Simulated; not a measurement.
# What other settings do to the phonons of TiO2 monolayer (2H), part 2 of 2

Wanted: the effect of changed and faulty phonon settings on TiO2 monolayer (2H).

DFT PBE, scalar-relativistic, plane waves, PAW.

So far, highest frequency on the path or at a solved wavevector (cm⁻¹): step 3 (phonons on a q mesh) 718.

## 4. Test: three SCF iterations

The change under test: three SCF iterations. The ground state may not be reached. Against the base run the input also has no typed dielectric and Born tensors and no q mesh.

Contents of input.yaml:

```yaml
crystal:
  lattice:
    - [2.8820051933, 0.0, 0.0]
    - [-1.4410025967, 2.4958897113, 0.0]
    - [0.0, 0.0, 28.7]
  atoms:
    - { symbol: Ti, position: [0.3333333333, 0.6666666667, 0.3484320557] }
    - { symbol: O, position: [0.6666666667, 0.3333333333, 0.3876845417] }
    - { symbol: O, position: [0.6666666667, 0.3333333333, 0.3091795698] }
  periodic: [true, true, false]
kpoints:
  mp_grid: { grid: [12, 12, 1] }
hamiltonian:
  xc: pbe
scf:
  occupations: { method: fixed }
  max_iter: 3
output:
  eigenvalues: true
phonons:
  method: dfpt
```

The run is started by

```
dft run input.yaml --threads 8 --pin off --max-ram 14336MiB --backend cpu --events-out ev --progress --plain --runs-dir out
```

Numbers of over 12 decimals in the logs are rounded to 6 here.

What it wrote:

```text
Warning: crystal.symmetry: narrowed to the stabiliser of the run's FFT grids — unitary ops 12 → 6. A phonons.method: dfpt run fills in the rows of the dynamical matrix that it does not solve by its symmetry operations, which is exact only for operations that map its FFT grids onto themselves: filled in by any other, the frequencies could depend on the order in which like atoms are typed, or, by more than the grids' own error, on where the crystal sits among the grids' points. Excluded: 6 operations. The run can therefore solve more perturbations, solve them on more k-points, or both, and cost more. [rest of the remark cut]
Engine: dft, aarch64-unknown-linux-gnu
Pseudopotentials: kind: paw
Pseudopotential: Ti, paw, valence charge 12, recommended cutoff 420 eV (normal), Ti.paw
Pseudopotential: O, paw, valence charge 6, recommended cutoff 420 eV (normal), O.paw
Functional definition: PBE
  parameter kappa = 0.804
  parameter beta = 0.066725
  exchange = pbe_x(kappa = kappa, mu = beta*pi^2/3)
  correlation = pbe_c(beta = beta)
Crystal: 3 atoms, lattice volume = 206.444 Å³
Basis set: ecut = 420 eV, 4055 PW (Γ), exchange–correlation on 40×40×384 points (8 copies of the dense FFT grid, shifted against one another)
Bands: 16, of which v1, the nominal top of the filled ones, is band 12 counted from 1 (11 counted from 0)
Symmetry: 12 space group operations
k-points: 43 of 144 (irreducible under 2 space group operations, time reversal used)
Non-local potential: Ti, projectors of the file, l = 0: 3, l = 1: 2, l = 2: 3, l = 3: 1
Non-local potential: O, projectors of the file, l = 0: 2, l = 1: 2, l = 2: 1
PAW form: soft (Blöchl's): semilocal exchange-correlation on the pseudo side does not see the compensation charge
PAW one-centre angular grid: Ti, 590 points (default); XC on 64 Gauss nodes
PAW one-centre angular grid: O, 110 points (default); XC on 64 Gauss nodes
Initial density: superposition of atomic densities (neutral atoms: chi_scale 0, normalization atom), corrected by the library's trained network
Initial wavefunctions: pseudopotential atomic-orbital guess
Functional: x = pbe(κ = 0.804, μ = 0.219515), c = pbe(β = 0.066725)
SCF iter   1: F=—  HF=-3636.968160 eV  |F-HF|=—  |Δ(HF+E_count)|=         —  Δρ=6.01e-3  dr2=4.38e-2  ethr=1.77e-3  ⟨swp⟩=12.0  Hψ=10840  notcnv=0
preconditioner: auto → none  [insulator: Δε(μ)=1.337 eV  Ē_g=9.703 eV  n_scr=16 (ndim 8)  ℏωp=10.3 eV  f_vac=0.819  ε∞_Penn≈2.1]
SCF iter   2: F=—  HF=-3636.965679 eV  |F-HF|=—  |Δ(HF+E_count)|=   2.48e-3  Δρ=5.54e-3  dr2=6.31e-2  ethr=1.82e-4  ⟨swp⟩=8.5  Hψ=5835  notcnv=0
SCF iter   3: F=—  HF=-3636.962775 eV  |F-HF|=—  |Δ(HF+E_count)|=   2.90e-3  Δρ=4.22e-3  dr2=4.22e-2  ethr=1.82e-4  ⟨swp⟩=8.6  Hψ=5692  notcnv=0
Error: did not converge after 3 iterations: dr2 = 4.22e-2 (threshold 1.00e-10), under the density mixer `msr1`, which `scf.mixing.algorithm: auto` chose by the deck's other keys (type `scf.mixing.algorithm: msr1` to keep it); at k-index 16, counted from 0 in this SCF's own list of k-points, the highest band that the last eigensolve's fill by count filled, -8.450341 eV, and the lowest that it left empty, -6.924744 eV, [...]
```

The job ended after 2.1 s (8 threads of Arm Neoverse V1, shared host; peak memory 0.54 GiB).

The run stopped without converging, so none of its numbers is a property of the system.

The program's message: “did not converge after 3 iterations: dr2 = 4.22e-2 (threshold 1.00e-10), under the density mixer `msr1`, which `scf.mixing.algorithm: auto` chose by the deck's other keys (type `scf.mixing.algorithm: …”

The fault put into the input: too few SCF iterations.

## 5. Test: a typed displacement of 0.03 Å

The change under test: a typed displacement of 0.03 Å. A short step drowns in force noise and a long one picks up anharmonic terms. Against the base run the input also has finite displacements, to which this key belongs, in place of linear response, in a 2×2×1 supercell and no typed dielectric and Born tensors.

input.yaml: that of step 4 with these lines changed.

```diff
@@ -16,3 +16,2 @@
   occupations: { method: fixed }
-  max_iter: 3
 output:
@@ -20,2 +19,12 @@
 phonons:
-  method: dfpt
+  method: fd
+  supercell: [2, 2, 1]
+  temperatures: { t_max: 1000, t_step: 50 }
+  qpath:
+    path:
+      - [0.0, 0.0, 0.0]
+      - [0.5, 0.0, 0.0]
+      - [0.33333333, 0.33333333, 0.0]
+      - [0.0, 0.0, 0.0]
+    npoints: 10
+  amplitude: 0.03
```

What it wrote:

```text
[...]
Crystal: 12 atoms, lattice volume = 825.776 Å³
Basis set: ecut = 420 eV, 16223 PW (Γ), exchange–correlation on 80×80×384 points (8 copies of the dense FFT grid, shifted against one another)
Bands: 60, of which v1, the nominal top of the filled ones, is band 48 counted from 1 (47 counted from 0)
Symmetry: 48 space group operations
k-points: 7 of 36 (time reversal used)
[...]
SCF iter   1: F=—  HF=-14547.826839 eV  |F-HF|=—  |Δ(HF+E_count)|=         —  Δρ=3.59e-7  dr2=8.60e-10  ethr=1.04e-11  ⟨swp⟩=2.9  Hψ=821  notcnv=0
[...]
SCF iter   3: F=-14547.826839 eV  HF=-14547.826839 eV  |F-HF|=1.22e-10  |Δ(HF+E_count)|=  1.80e-10  Δρ=7.24e-8  dr2=3.41e-11  ethr=1.00e-12  ⟨swp⟩=4.3  Hψ=1723  notcnv=0
SCF 1 converged in 3 iterations: F = -14547.826839 eV  dr2 = 3.41e-11
[...]
Symmetry: 2 space group operations
k-points: 13 of 36 (time reversal used)
iter 1 solved again at ethr=8.77e-6 eV; its pass at ethr=3.10e-3 eV (dr2=8.42e-3 eV) is discarded
[...]
SCF iter  14: F=-14547.822153 eV  HF=-14547.822153 eV  |F-HF|=1.82e-11  |Δ(HF+E_count)|=  2.02e-10  Δρ=5.22e-8  dr2=1.44e-11  ethr=1.00e-12  ⟨swp⟩=6.6  Hψ=3343  notcnv=0
SCF 2 converged in 14 iterations: F = -14547.822153 eV  dr2 = 1.44e-11
[...]
SCF iter  11: F=-14547.822250 eV  HF=-14547.822250 eV  |F-HF|=1.44e-10  |Δ(HF+E_count)|=  2.91e-10  Δρ=9.34e-8  dr2=3.89e-11  ethr=1.00e-12  ⟨swp⟩=5.8  Hψ=4249  notcnv=0
SCF 3 converged in 11 iterations: F = -14547.822250 eV  dr2 = 3.89e-11
[...]
SCF iter  14: F=-14547.818387 eV  HF=-14547.818387 eV  |F-HF|=5.28e-11  |Δ(HF+E_count)|=  3.17e-10  Δρ=9.59e-8  dr2=6.69e-11  ethr=1.00e-12  ⟨swp⟩=6.8  Hψ=3428  notcnv=0
SCF 4 converged in 14 iterations: F = -14547.818387 eV  dr2 = 6.69e-11
[...]
SCF iter  11: F=-14547.818501 eV  HF=-14547.818501 eV  |F-HF|=1.87e-10  |Δ(HF+E_count)|=  1.16e-10  Δρ=8.62e-8  dr2=3.85e-11  ethr=1.00e-12  ⟨swp⟩=6.2  Hψ=2993  notcnv=0
SCF 5 converged in 11 iterations: F = -14547.818501 eV  dr2 = 3.85e-11
SCF converged after 3 iterations
Free energy (F): -14547.826839 eV
[...]
Internal energy: -14547.826839 eV  (E = F + TS)
E sigma→0 (E₀):  -14547.826839 eV
Fermi energy:    -8.542227 eV
[...]
--- Forces (eV/Å), atoms counted from 1 ---
  atom   1  Ti     0.00000000    -0.00000000    -0.00000000
  atom   2  O      0.00000000    -0.00000000    -0.00087142
  atom   3  O     -0.00000000    -0.00000000     0.00087142
  atom   4  Ti     0.00000000    -0.00000000    -0.00000000
  atom   5  O      0.00000000    -0.00000000    -0.00087142
  atom   6  O      0.00000000    -0.00000000     0.00087142
  atom   7  Ti     0.00000000     0.00000000     0.00000000
  atom   8  O      0.00000000    -0.00000000    -0.00087142
  atom   9  O      0.00000000    -0.00000000     0.00087142
  atom  10  Ti    -0.00000000    -0.00000000     0.00000000
  atom  11  O      0.00000000    -0.00000000    -0.00087142
  atom  12  O      0.00000000    -0.00000000     0.00087142
  max |Σ_I F_I| component: 2.66e-16 eV/Å
--- Band table (eV; the first three rows and the last of 7) ---
  k-point 0: bands = [... 44 lower, -8.7734, -8.7278, -8.7278, -8.7278, -6.8354, -6.8354, -6.8354, -5.3960, ... 8 higher]
  k-point 1: bands = [... 44 lower, -8.7339, -8.7339, -8.7087, -8.6855, -6.9818, -6.9818, -6.9446, -5.6234, ... 8 higher]
  k-point 2: bands = [... 44 lower, -8.7456, -8.7456, -8.6529, -8.5793, -7.2240, -7.2240, -6.9871, -6.1480, ... 8 higher]
  k-point 6: bands = [... 44 lower, -8.9477, -8.5460, -8.5460, -8.5460, -7.1767, -6.9646, -6.9646, -6.9646, ... 8 higher]
--- Phonons: 4 displaced members + reference (amplitude 0.03 Å, Σ member SCF iterations 50) ---
  symmetry images taken by strict's conditions (phonons.symmetry_images: auto; settled by no image being taken that strict refuses)
  ASR residual: 2.024e-2 → 0.000e0 eV/Å²; symmetrization residual: 4.612e-3 eV/Å²
  largest component of a force at the reference: 8.7e-4 eV/Å
  ASR residual per site (eV/Å²): 2.02e-2 1.04e-2 1.04e-2
  Γ frequencies (cm⁻¹): -300.46 -300.46 0.00 0.00 0.00 404.62 404.62 603.21 717.82
[...]
```

It took 43 s on 8 threads; peak memory 2.2 GiB.

Numbers from this step:

* atoms in the supercell: 12
* sum-rule residual before enforcement: 0.02024 eV/Å²
* lowest frequency on the path: -300.5 cm⁻¹
* lowest optical zone-centre mode: -300.5 cm⁻¹

Without the LO-TO term. Patterns of degenerate modes are one choice out of their space. Modes at Γ, with each element's share of the kinetic energy (negative means imaginary):

| mode | frequency (cm⁻¹) | symmetry | Ti % | O % |
| --- | --- | --- | --- | --- |
| 1 | -300.5 | E'' | 0 | 100 |
| 2 | -300.5 | E'' | 0 | 100 |
| 3 | 0.0 | acoustic | 60 | 40 |
| 4 | 0.0 | acoustic | 60 | 40 |
| 5 | 0.0 | acoustic | 60 | 40 |
| 6 | 404.6 | E' | 40 | 60 |
| 7 | 404.6 | E' | 40 | 60 |
| 8 | 603.2 | A2'' | 40 | 60 |
| 9 | 717.8 | A1' | 0 | 100 |

With finite displacements and a typed displacement of 0.03 Å in place of linear response, the modes at Γ move by up to 0.4 cm⁻¹.

## 6. Test: cold smearing 0.2 eV

The change under test: cold smearing 0.2 eV. Against the base run the input also has a 2×2×1 q mesh and no typed dielectric and Born tensors.

The program narrowed the width to 0.159 eV.

input.yaml: that of step 5 with these lines changed.

```diff
@@ -15,3 +15,3 @@
 scf:
-  occupations: { method: fixed }
+  occupations: { method: cold, width: 0.2 }
 output:
@@ -19,4 +19,4 @@
 phonons:
-  method: fd
-  supercell: [2, 2, 1]
+  method: dfpt
+  qmesh: [2, 2, 1]
   temperatures: { t_max: 1000, t_step: 50 }
@@ -29,2 +29 @@
     npoints: 10
-  amplitude: 0.03
```

What it wrote:

```text
[...]
Crystal: 3 atoms, lattice volume = 206.444 Å³
Basis set: ecut = 420 eV, 4055 PW (Γ), exchange–correlation on 40×40×384 points (8 copies of the dense FFT grid, shifted against one another)
Bands: 16, of which v1, the nominal top of the filled ones, is band 12 counted from 1 (11 counted from 0)
Symmetry: 12 space group operations
k-points: 19 of 144 (irreducible under 6 space group operations, time reversal used)
[...]
SCF iter   1: F=—  HF=-3636.967957 eV  |F-HF|=—  |Δ(HF+E_count)|=         —  Δρ=6.02e-3  dr2=4.44e-2  ethr=1.77e-3  ⟨swp⟩=11.3  Hψ=2483  notcnv=0
[...]
SCF iter  17: F=-3636.956710 eV  HF=-3636.956710 eV  |F-HF|=4.09e-12  |Δ(HF+E_count)|=   1.29e-9  S|Δr|=  2.12e-10  Δρ=2.90e-8  dr2=1.26e-12  ethr=1.00e-12  ⟨swp⟩=9.6  Hψ=2238  notcnv=0
SCF 1 converged in 17 iterations: F = -3636.956710 eV  dr2 = 1.26e-12
[...]
SCF converged after 17 iterations
Stability not checked: this state was not tested for a lower state beside it, because cold or Methfessel-Paxton smearing, or corrected tetrahedra, fill the levels in a way that the test cannot read (fill_not_monotonic; see scf.lower_state_search)
Free energy (F): -3636.956710 eV
F+E_penalty+E_count: -3636.956710 eV  (lagrangian_ev)
[...]
Internal energy: -3636.956710 eV  (E = F + TS)
E sigma→0 (E₀):  -3636.956710 eV
Fermi energy:    -7.812637 eV
Smearing:        width narrowed from 0.2000 eV (input) to 0.1590 eV after iteration 12, whose occupations did not sum to the number of electrons (Fermi level in a gap)
Step filling:    the computed levels leave a gap of 1.2170 eV = 7.7 smearing widths at the electron count; against every level under it full and every level over it empty, smearing changes F+E_penalty+E_count by -2.48e-8 meV and its σ→0 estimate by -2.08e-6 meV
[...]
--- Band table (eV; the first three rows and the last of 19) ---
  k-point 0: bands = [... 8 lower, -11.4358, -10.1053, -10.1053, -8.7734, -5.3960, -4.3285, -4.3285, -4.2901]
  k-point 1: bands = [... 8 lower, -11.3505, -10.2772, -10.2103, -8.6855, -5.6234, -4.3864, -4.3227, -4.2089]
  k-point 2: bands = [... 8 lower, -11.1147, -10.6560, -10.4762, -8.5793, -6.1480, -4.4184, -4.4054, -4.0800]
  k-point 18: bands = [... 8 lower, -11.6520, -11.5360, -10.2479, -8.9477, -7.1767, -5.5715, -3.6424, -3.5689]
[...]
ASR residual: 7.212e-5 → 0.000e0 eV/Å²; symmetrization residual: 6.102e-6 eV/Å²
[...]
ASR residual per site (eV/Å²): 1.31e-5 7.21e-5 3.08e-5
  Γ frequencies (cm⁻¹): -300.59 -300.59 0.00 0.00 0.00 404.46 404.46 602.86 717.76
--- Phonons (arbitrary-q DFPT): 2 irreducible q on the 2×2×1 mesh ---
[...]
interpolated dispersion: 31 rows × 9 modes
[...]
```

It took 36 s on 8 threads; peak memory 0.96 GiB.

Numbers from this step:

```yaml
sum_rule_residual_before_enforcement: 7.21e-5 eV/Å²
lowest_frequency_on_the_path: -300.6 cm⁻¹
lowest_optical_zone_centre_mode: -300.6 cm⁻¹
```

Frequencies (cm⁻¹) solved at each irreducible wavevector; negative means imaginary. Frequencies by wavevector, by row:

| q in reciprocal lattice units | star | mode 1 | mode 2 | mode 3 | mode 4 | mode 5 | mode 6 | mode 7 | mode 8 | mode 9 |
| --- | --- | --- | --- | --- | --- | --- | --- | --- | --- | --- |
| 0 0 0 | 1 | -300.6 | -300.6 | 0 | 0 | 0 | 404.5 | 404.5 | 602.9 | 717.8 |
| 0 -0.5 0 | 3 | -259.7 | 178.9 | 249.7 | 315.3 | 335.2 | 423.5 | 514.5 | 544.4 | 710 |

Without the LO-TO term. Patterns of degenerate modes are one choice out of their space. The modes at Γ (shares of kinetic energy by element, %) (negative means imaginary):

| mode | frequency (cm⁻¹) | symmetry | Ti % | O % |
| --- | --- | --- | --- | --- |
| 1 | -300.6 | E'' | 0 | 100 |
| 2 | -300.6 | E'' | 0 | 100 |
| 3 | 0.0 | acoustic | 60 | 40 |
| 4 | 0.0 | acoustic | 60 | 40 |
| 5 | 0.0 | acoustic | 60 | 40 |
| 6 | 404.5 | E' | 40 | 60 |
| 7 | 404.5 | E' | 40 | 60 |
| 8 | 602.9 | A2'' | 40 | 60 |
| 9 | 717.8 | A1' | 0 | 100 |

With cold smearing 0.2 eV the modes at Γ move by less than 0.1 cm⁻¹.

## 7. Summary of results

```json
{"highest optical mode at the zone centre (no LO-TO term), base": "718 cm⁻¹", "lowest optical zone-centre mode, base": "-301 cm⁻¹", "highest optical mode at the zone centre (no LO-TO term), a typed displacement of 0.03 Å": "718 cm⁻¹", "lowest optical zone-centre mode, a typed displacement of 0.03 Å": "-300 cm⁻¹", "highest optical mode at the zone centre (no LO-TO term), cold smearing 0.2 eV": "718 cm⁻¹", "lowest optical zone-centre mode, cold smearing 0.2 eV": "-301 cm⁻¹"}
```

**Reading.** With three SCF iterations the run did not converge: too few SCF iterations. With finite displacements and a typed displacement of 0.03 Å in place of linear response, the modes at Γ move by up to 0.4 cm⁻¹. With cold smearing 0.2 eV the modes at Γ move by less than 0.1 cm⁻¹. The base run itself has imaginary modes: it ran to its end, but the structure is not a minimum. In a sheet or slab the interpolated bending branch near Γ is rough, since the rotational sum rule isn't imposed. Dielectric tensors refer to the cell with its vacuum. The starting cell was built on a prototype and not taken from a measurement. These are harmonic frequencies at zero temperature: anharmonic shifts, linewidths and thermal expansion are left out.

[Logs are printed without paths, hosts, clocks, repeated set-up lines and the standing remarks that a program may print on its own settings, such as how far it seeks lower states.]

[Hosts, paths, dates, database ids (printed as entryN), source tags and the programs' standing remarks are cut or masked in the printed files.]
